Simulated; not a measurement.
# InAs monolayer under uniaxial strain along the armchair direction, normal to a, with the width clamped

Aim: how do the optical modes of InAs monolayer shift and split under this strain?

Calculated with an electronic-structure code; DFT PBE, scalar-relativistic, plane waves, PAW; PAW set soft_1.

This is a report of a sequence of runs, with most program output left out.

## (1) The structure

The cell holds 2 atoms: 1 In and 1 As. Cell: a = 4.360 Å, b = 4.360 Å, c = 25.000 Å, α = 90.0°, β = 90.0°, γ = 120.0°. Vacuum lies along c. The height across the vacuum is the one that the program set for its solve, not the one typed.

## (2) Relaxation

The cell and atoms are relaxed, since residual forces and stress would shift the frequencies. The program lengthens the typed cell of 20.0 Å along the normal to 25.0 Å, as its cut-off of the electrostatics needs, and moves no atom.

File input.yaml:

```yaml
crystal:
  lattice:
    - [4.36, 0.0, 0.0]
    - [-2.18, 3.77587, 0.0]
    - [0.0, 0.0, 20.0]
  atoms:
    - { symbol: In, position: [0.333333, 0.666667, 0.515] }
    - { symbol: As, position: [0.666667, 0.333333, 0.485] }
  periodic: [true, true, false]
kpoints:
  mp_grid: { grid: [9, 9, 1] }
hamiltonian:
  xc: pbe
  pseudopotentials: { kind: paw, paw: { folder: soft_1 } }
scf:
  occupations: { method: gaussian, width: 0.02 }
output:
  forces: true
  stress: true
  eigenvalues: true
  write_density: true
  write_potential: true
  elf: true
  volumetric_format: npy
relax:
  adjacent_minimum: "off"
  f_tol: 0.005
  max_steps: 80
  cell: { stress_2d_tol: 0.02 }
```

On the command line:

```sh
$ dft run input.yaml --threads 8 --pin off --max-ram 16384MiB --backend cpu --events-out ev --progress --plain --runs-dir out
```

Run time: 4.3 s. Hardware: 8 threads of INTEL XEON PLATINUM 8581C at 2.30GHz (Emerald Rapids), shared host; peak memory 0.93 GiB; 29 s of CPU time.

Relaxation path:

| step | energy less that of the first step (eV) | largest force component (eV/Å) | volume (Å³) |
| --- | --- | --- | --- |
| 1 | 0.0000 | 0.1260 | 411.57 |
| 2 | -0.0034 | 0.0384 | 411.27 |
| 3 | -0.0037 | 0.0034 | 411.64 |
| 4* | -0.0037 | 0.0034 | 411.64 |

Relaxation steps marked * repeat the geometry before them on a plane-wave basis chosen anew for their cell, so energy and pressure can jump there.

The run keeps the 6 symmetry operations that it works with, so distortions that break them were not tested.

| cell as run | before | after | change |
| --- | --- | --- | --- |
| a (Å) | 4.360 | 4.360 | +0.0 % |
| b (Å) | 4.360 | 4.360 | +0.0 % |

The atoms that moved most (Å, along periodic axes as changes of fractional coordinates times the final cell, across vacuum about the mean position):

| atom | dx | dy | dz | length |
| --- | --- | --- | --- | --- |
| In1 | 0.000 | 0.000 | 0.028 | 0.028 |
| As2 | 0.000 | 0.000 | -0.028 | 0.028 |

The relaxed structure:

```cif
data_structure
_symmetry_space_group_name_H-M 'P 1'
_symmetry_Int_Tables_number 1
_cell_length_a 4.3604
_cell_length_b 4.3604
_cell_length_c 25.0000
_cell_angle_alpha 90.000
_cell_angle_beta 90.000
_cell_angle_gamma 120.000
_cell_volume 411.64
loop_
_atom_site_label
_atom_site_type_symbol
_atom_site_fract_x
_atom_site_fract_y
_atom_site_fract_z
_atom_site_occupancy
In1 In 0.33333 0.66667 0.41310 1
As2 As 0.66667 0.33333 0.38690 1
```

Numbers from this step:

```
gap on the k-mesh : 0.7896 eV
area per atom     : 8.233 Å²
```

ELF in the ac plane at fractional y = 0.333, with atoms of As within 0.2 Å of it. It is the smooth field of the valence electrons, not physical close to the nuclei.

Values, 24 rows by 14 columns, each cell a mean:
```
0.00 0.00 0.00 0.00 0.00 0.00 0.00 0.00 0.00 0.00 0.00 0.00 0.00 0.00
0.00 0.00 0.00 0.00 0.00 0.00 0.00 0.00 0.00 0.00 0.00 0.00 0.00 0.00
0.00 0.00 0.00 0.00 0.00 0.00 0.00 0.00 0.00 0.00 0.00 0.00 0.00 0.00
0.00 0.00 0.00 0.00 0.00 0.00 0.00 0.00 0.00 0.00 0.00 0.00 0.00 0.00
0.00 0.00 0.00 0.00 0.00 0.00 0.00 0.00 0.00 0.00 0.00 0.00 0.00 0.00
0.00 0.00 0.00 0.00 0.00 0.00 0.00 0.00 0.00 0.00 0.00 0.00 0.00 0.00
0.00 0.00 0.00 0.00 0.00 0.00 0.00 0.00 0.00 0.00 0.00 0.00 0.00 0.00
0.00 0.00 0.00 0.00 0.00 0.00 0.00 0.00 0.00 0.00 0.00 0.00 0.00 0.00
0.00 0.00 0.00 0.00 0.00 0.00 0.00 0.00 0.00 0.00 0.00 0.00 0.00 0.00
0.00 0.00 0.00 0.00 0.00 0.00 0.00 0.00 0.00 0.00 0.00 0.00 0.00 0.00
0.00 0.00 0.00 0.00 0.00 0.00 0.00 0.01 0.01 0.01 0.01 0.01 0.00 0.00
0.03 0.03 0.03 0.03 0.03 0.04 0.05 0.06 0.08 0.08 0.08 0.07 0.05 0.04
0.20 0.19 0.18 0.18 0.19 0.22 0.26 0.30 0.33 0.34 0.33 0.31 0.27 0.23
0.36 0.29 0.27 0.28 0.33 0.46 0.57 0.61 0.59 0.58 0.59 0.60 0.59 0.51
0.43 0.27 0.22 0.25 0.37 0.59 0.67 0.56 0.30 0.16 0.23 0.49 0.66 0.64
0.32 0.14 0.08 0.11 0.26 0.52 0.69 0.75 0.74 0.70 0.72 0.75 0.72 0.60
0.09 0.03 0.01 0.02 0.06 0.19 0.35 0.51 0.58 0.61 0.60 0.53 0.40 0.25
0.01 0.00 0.00 0.00 0.00 0.02 0.04 0.08 0.11 0.13 0.12 0.09 0.06 0.03
0.00 0.00 0.00 0.00 0.00 0.00 0.00 0.00 0.01 0.01 0.01 0.00 0.00 0.00
0.00 0.00 0.00 0.00 0.00 0.00 0.00 0.00 0.00 0.00 0.00 0.00 0.00 0.00
0.00 0.00 0.00 0.00 0.00 0.00 0.00 0.00 0.00 0.00 0.00 0.00 0.00 0.00
0.00 0.00 0.00 0.00 0.00 0.00 0.00 0.00 0.00 0.00 0.00 0.00 0.00 0.00
0.00 0.00 0.00 0.00 0.00 0.00 0.00 0.00 0.00 0.00 0.00 0.00 0.00 0.00
0.00 0.00 0.00 0.00 0.00 0.00 0.00 0.00 0.00 0.00 0.00 0.00 0.00 0.00
```
Columns run along a (4.4 Å), rows up along c (25.0 Å). Atoms in or near the plane, at fractional coordinates: As at (0.67, 0.39).

Valence density in the ac plane at fractional y = 0.333, with atoms of As within 0.2 Å of it. It is the smooth field of the valence electrons, not physical close to the nuclei.

Ten steps, logarithmic in the rise over the least value, from '0' (0 e/Å³) to '9' (21 e/Å³), each cell a mean:
```
00000000000000
00000000000000
00000000000000
00000000000000
00000000000000
00000000000000
00000000000000
00000000000000
00000000000000
00000000000000
00000000000000
00000000000000
00000000000000
00110111121111
11111124898521
00000012343210
00000000000000
00000000000000
00000000000000
00000000000000
00000000000000
00000000000000
00000000000000
00000000000000
```
Columns run along a (4.4 Å), rows up along c (25.0 Å). Atoms in or near the plane, at fractional coordinates: As at (0.67, 0.39).

Electrostatic potential energy in the ac plane at fractional y = 0.333, with atoms of As within 0.2 Å of it. With pseudopotentials it is smooth inside the atoms' cores, unlike the true potential.

Ten even steps from '_' (-7.2 eV) to '@' (0.5 eV), each cell a mean:
```
@@@@@@@@@@@@@@@@@@@@@@@@@@@@
@@@@@@@@@@@@@@@@@@@@@@@@@@@@
@@@@@@@@@@@@@@@@@@@@@@@@@@@@
%%%%%%%%%%%%%%%%%%%%%%%%%%%%
%%%%%%%%%%%%%%%%%%%%%%%%%%%%
%%%%%%%%%%%%%%%%%%%%%%%%%%%%
%%%%%%%%%%%%%%%%%%%%%%%%%%%%
%%%%%%%%%%%%%%%%%%%%%%%%%%%%
%%%%%%%%%%%%%%%%%%%%%%%%%%%%
%%%%%%%%%%%%%%%%%%%%%%%%%%%%
%%%%%%%%%%%%%%%%%%%%%%%%%%%%
%%%%%%%%%%%%%%%%@@@@@@%%%%%%
%%########%%%%@@@@@@@@@@%%%%
++--::--==++++==------==++**
==--::----::____++##**..__..
%%%%%%%%%%##++::..::..::==**
@@@@@@@@@@@@@@@@@@@@@@@@@@@@
@@@@@@@@@@@@@@@@@@@@@@@@@@@@
@@@@@@@@@@@@@@@@@@@@@@@@@@@@
@@@@@@@@@@@@@@@@@@@@@@@@@@@@
@@@@@@@@@@@@@@@@@@@@@@@@@@@@
@@@@@@@@@@@@@@@@@@@@@@@@@@@@
@@@@@@@@@@@@@@@@@@@@@@@@@@@@
@@@@@@@@@@@@@@@@@@@@@@@@@@@@
```
Columns run along a (4.4 Å; values clipped at the 3rd and 97th percentile), rows up along c (25.0 Å). Atoms in or near the plane, at fractional coordinates: As at (0.67, 0.39).

## (3) Tight relaxation

Phonons need small forces and stress, so the relaxation is finished with tight tolerances on 9×9×1 k points.

input.yaml, the sections that differ from step 2:

```yaml
crystal:
  lattice:
    - [4.3603600456, 0.0, 0.0]
    - [-2.1801800228, 3.7761825691, 0.0]
    - [0.0, 0.0, 25.0]
  atoms:
    - { symbol: In, position: [0.3333333333, 0.6666666667, 0.4131041038] }
    - { symbol: As, position: [0.6666666667, 0.3333333333, 0.3868958962] }
  periodic: [true, true, false]
scf:
  occupations: { method: fixed }
relax:
  adjacent_minimum: "off"
  f_tol: 0.001
  max_steps: 60
  cell: { stress_2d_tol: 0.002 }
# kpoints, hamiltonian, output: as in step 2
```

The job ended after 4.1 s (8 threads; peak memory 0.95 GiB; 27 s of CPU time).

Little changed from the start: no atom moved by 0.005 Å and no cell edge by 0.1 %.

Numbers from this step:

* gap on the k-mesh: 0.7909 eV
* area per atom: 8.235 Å²

Electrostatic potential energy in the ac plane at fractional y = 0.333, with atoms of As within 0.2 Å of it. With pseudopotentials it is smooth inside the atoms' cores, unlike the true potential.

Ten even steps from '_' (-7.2 eV) to '@' (0.5 eV), each cell a mean:
```
@@@@@@@@@@@@@@@@@@@@@@@@@@@@
@@@@@@@@@@@@@@@@@@@@@@@@@@@@
@@@@@@@@@@@@@@@@@@@@@@@@@@@@
%%%%%%%%%%%%%%%%%%%%%%%%%%%%
%%%%%%%%%%%%%%%%%%%%%%%%%%%%
%%%%%%%%%%%%%%%%%%%%%%%%%%%%
%%%%%%%%%%%%%%%%%%%%%%%%%%%%
%%%%%%%%%%%%%%%%%%%%%%%%%%%%
%%%%%%%%%%%%%%%%%%%%%%%%%%%%
%%%%%%%%%%%%%%%%%%%%%%%%%%%%
%%%%%%%%%%%%%%%%%%%%%%%%%%%%
%%%%%%%%%%%%%%%%@@@@@@%%%%%%
%%########%%%%@@@@@@@@@@%%%%
++--::--==++++==------==++**
==--::----::____++##**..__..
%%%%%%%%%%##++::..::..::==**
@@@@@@@@@@@@@@@@@@@@@@@@@@@@
@@@@@@@@@@@@@@@@@@@@@@@@@@@@
@@@@@@@@@@@@@@@@@@@@@@@@@@@@
@@@@@@@@@@@@@@@@@@@@@@@@@@@@
@@@@@@@@@@@@@@@@@@@@@@@@@@@@
@@@@@@@@@@@@@@@@@@@@@@@@@@@@
@@@@@@@@@@@@@@@@@@@@@@@@@@@@
@@@@@@@@@@@@@@@@@@@@@@@@@@@@
```
Columns run along a (4.4 Å; values clipped at the 3rd and 97th percentile), rows up along c (25.0 Å). Atoms in or near the plane, at fractional coordinates: As at (0.67, 0.39).

ELF in the ac plane at fractional y = 0.333, with atoms of As within 0.2 Å of it. It is the smooth field of the valence electrons, not physical close to the nuclei.

Values, 24 rows by 14 columns, each cell a mean:
```
0.00 0.00 0.00 0.00 0.00 0.00 0.00 0.00 0.00 0.00 0.00 0.00 0.00 0.00
0.00 0.00 0.00 0.00 0.00 0.00 0.00 0.00 0.00 0.00 0.00 0.00 0.00 0.00
0.00 0.00 0.00 0.00 0.00 0.00 0.00 0.00 0.00 0.00 0.00 0.00 0.00 0.00
0.00 0.00 0.00 0.00 0.00 0.00 0.00 0.00 0.00 0.00 0.00 0.00 0.00 0.00
0.00 0.00 0.00 0.00 0.00 0.00 0.00 0.00 0.00 0.00 0.00 0.00 0.00 0.00
0.00 0.00 0.00 0.00 0.00 0.00 0.00 0.00 0.00 0.00 0.00 0.00 0.00 0.00
0.00 0.00 0.00 0.00 0.00 0.00 0.00 0.00 0.00 0.00 0.00 0.00 0.00 0.00
0.00 0.00 0.00 0.00 0.00 0.00 0.00 0.00 0.00 0.00 0.00 0.00 0.00 0.00
0.00 0.00 0.00 0.00 0.00 0.00 0.00 0.00 0.00 0.00 0.00 0.00 0.00 0.00
0.00 0.00 0.00 0.00 0.00 0.00 0.00 0.00 0.00 0.00 0.00 0.00 0.00 0.00
0.00 0.00 0.00 0.00 0.00 0.00 0.00 0.01 0.01 0.01 0.01 0.01 0.00 0.00
0.03 0.03 0.03 0.03 0.03 0.04 0.05 0.06 0.08 0.08 0.08 0.07 0.05 0.04
0.20 0.19 0.18 0.18 0.19 0.22 0.26 0.30 0.33 0.34 0.33 0.31 0.27 0.23
0.36 0.29 0.27 0.28 0.33 0.46 0.57 0.61 0.59 0.58 0.59 0.60 0.59 0.51
0.43 0.27 0.22 0.25 0.37 0.59 0.67 0.56 0.30 0.16 0.23 0.49 0.66 0.64
0.32 0.14 0.08 0.11 0.26 0.52 0.69 0.75 0.74 0.70 0.72 0.75 0.72 0.60
0.09 0.03 0.01 0.02 0.06 0.19 0.35 0.51 0.58 0.61 0.60 0.53 0.40 0.25
0.01 0.00 0.00 0.00 0.00 0.02 0.04 0.08 0.11 0.13 0.12 0.09 0.06 0.03
0.00 0.00 0.00 0.00 0.00 0.00 0.00 0.00 0.01 0.01 0.01 0.00 0.00 0.00
0.00 0.00 0.00 0.00 0.00 0.00 0.00 0.00 0.00 0.00 0.00 0.00 0.00 0.00
0.00 0.00 0.00 0.00 0.00 0.00 0.00 0.00 0.00 0.00 0.00 0.00 0.00 0.00
0.00 0.00 0.00 0.00 0.00 0.00 0.00 0.00 0.00 0.00 0.00 0.00 0.00 0.00
0.00 0.00 0.00 0.00 0.00 0.00 0.00 0.00 0.00 0.00 0.00 0.00 0.00 0.00
0.00 0.00 0.00 0.00 0.00 0.00 0.00 0.00 0.00 0.00 0.00 0.00 0.00 0.00
```
Columns run along a (4.4 Å), rows up along c (25.0 Å). Atoms in or near the plane, at fractional coordinates: As at (0.67, 0.39).

Valence density in the ac plane at fractional y = 0.333, with atoms of As within 0.2 Å of it. It is the smooth field of the valence electrons, not physical close to the nuclei.

Ten steps, logarithmic in the rise over the least value, from '_' (0 e/Å³) to '@' (21 e/Å³), each cell a mean:
```
____________________________
____________________________
____________________________
____________________________
____________________________
____________________________
____________________________
____________________________
____________________________
____________________________
____________________________
____________________________
____________________________
____....__........::........
............::==%%@@%%++::..
____________..::--==--::..__
____________________________
____________________________
____________________________
____________________________
____________________________
____________________________
____________________________
____________________________
```
Columns run along a (4.4 Å), rows up along c (25.0 Å). Atoms in or near the plane, at fractional coordinates: As at (0.67, 0.39).

The largest force component left is 0.11 meV/Å, within the tolerances set.

## (4) Modes at rest

Phonons follow from the second derivative of the energy, found here by linear response.

The modes at rest are the reference of the series.

input.yaml, the sections that differ from step 3:

```yaml
crystal:
  lattice:
    - [4.3608525698, 0.0, 0.0]
    - [-2.1804262849, 3.7766091076, 0.0]
    - [0.0, 0.0, 25.0]
  atoms:
    - { symbol: In, position: [0.3333333333, 0.6666666667, 0.4131271892] }
    - { symbol: As, position: [0.6666666667, 0.3333333333, 0.3868728108] }
  periodic: [true, true, false]
output:
  eigenvalues: true
phonons:
  method: dfpt
# kpoints, hamiltonian, scf: as in step 3
# relax: removed
```

Run time: 11 s. Hardware: 8 threads; peak memory 1.4 GiB.

This step gave:

```
sum-rule residual before enforcement                    : 8.63e-5 eV/Å²
point group                                             : 3m
highest optical mode at the zone centre (no LO-TO term) : 222.5 cm⁻¹
lowest optical zone-centre mode                         : 120 cm⁻¹
```

Without the LO-TO term. Patterns of degenerate modes are one choice out of their space. Modes at Γ, with each element's share of the kinetic energy:

| mode | frequency (cm⁻¹) | symmetry | In % | As % |
| --- | --- | --- | --- | --- |
| 1 | 0.0 | acoustic | 61 | 39 |
| 2 | 0.0 | acoustic | 61 | 39 |
| 3 | 0.0 | acoustic | 61 | 39 |
| 4 | 120.0 | A1 | 39 | 61 |
| 5 | 222.5 | E | 39 | 61 |
| 6 | 222.5 | E | 39 | 61 |

Displacements in mode 4 (120.0 cm⁻¹), the largest set to 1:
```
In1  0.00  0.00 -0.65
As2  0.00  0.00  1.00
```

Displacements in mode 5 (222.5 cm⁻¹), the largest set to 1:
```
In1  0.00 -0.65  0.00
As2  0.00  1.00  0.00
```

Before it was imposed, the acoustic sum rule was missed by 8.6e-5 eV/Å². Small misses are needed for a sound result but don't prove that mesh and cutoff are converged. The lowest optical mode is real, 120 cm⁻¹.

## (5) Relaxation of a member: uniaxial strain of +5 % along the armchair direction, normal to a, with the width clamped

The cell takes a uniaxial strain of +5 % along the armchair direction, normal to a, with the width clamped. The cell is held, and the atoms relax in it.

input.yaml, the sections that differ from step 4:

```yaml
crystal:
  lattice:
    - [4.3608525698, 0.0, 0.0]
    - [-2.1804262849, 3.9654395631, 0.0]
    - [0.0, 0.0, 25.0]
  atoms:
    - { symbol: In, position: [0.3354719337, 0.6709438674, 0.4122315503] }
    - { symbol: As, position: [0.6645280663, 0.3290561326, 0.3877684497] }
  periodic: [true, true, false]
scf:
  occupations: { method: gaussian, width: 0.02 }
output:
  forces: true
  stress: true
  eigenvalues: true
relax:
  adjacent_minimum: "off"
  f_tol: 0.001
  max_steps: 60
# kpoints, hamiltonian: as in step 4
# phonons: removed
```

It took 6.4 s on 8 threads; peak memory 1 GiB; 44 s of CPU time.

The steps of the relaxation:

| step | energy less that of the first step (eV) | largest force component (eV/Å) |
| --- | --- | --- |
| 1 | 0.0000 | 0.0431 |
| 2 | -0.0001 | 0.0250 |
| 3 | -0.0002 | 0.0002 |
| 4 | -0.0002 | 0.0003 |

The run keeps the 2 symmetry operations that it works with, so distortions that break them were not tested.

The relaxed structure:

```xyz
2
Lattice="4.3609 0.0000 0.0000 -2.1804 3.9654 0.0000 0.0000 0.0000 25.0000" Properties=species:S:1:pos:R:3
In    0.0000    2.6639   10.3014
As    2.1804    1.3015    9.6986
```

Numbers from this step:

* gap on the k-mesh: 0.3271 eV
* area per atom: 8.646 Å²

The largest force component left is 0.26 meV/Å.

## (6) Zone-centre modes of the member: uniaxial strain of +5 % along the armchair direction, normal to a, with the width clamped

The zone-centre modes follow for uniaxial strain of +5 % along the armchair direction, normal to a, with the width clamped.

input.yaml, the sections that differ from step 5:

```yaml
crystal:
  lattice:
    - [4.3608525698, 0.0, 0.0]
    - [-2.1804262849, 3.9654395631, 0.0]
    - [0.0, 0.0, 25.0]
  atoms:
    - { symbol: In, position: [0.3358927346, 0.6717854693, 0.4120542687] }
    - { symbol: As, position: [0.6641072654, 0.3282145307, 0.3879457313] }
  periodic: [true, true, false]
scf:
  occupations: { method: fixed }
output:
  eigenvalues: true
phonons:
  method: dfpt
# kpoints, hamiltonian: as in step 5
# relax: removed
```

Elapsed: 13 s, on 8 threads; peak memory 1.5 GiB; 85 s of CPU time.

This step gave:

```yaml
sum_rule_residual_before_enforcement: 5.80e-5 eV/Å²
point_group: m
highest_optical_mode_at_the_zone_centre_no_lo_to_term: 206.1 cm⁻¹
lowest_optical_zone_centre_mode: 113.7 cm⁻¹
```

[end of part 1 of 2]

[Logs are printed without paths, hosts, clocks, repeated set-up lines and the standing remarks that a program may print on its own settings, such as how far it seeks lower states.]

[Hosts, paths, dates, database ids (printed as entryN), source tags and the programs' standing remarks are cut or masked in the printed files.]
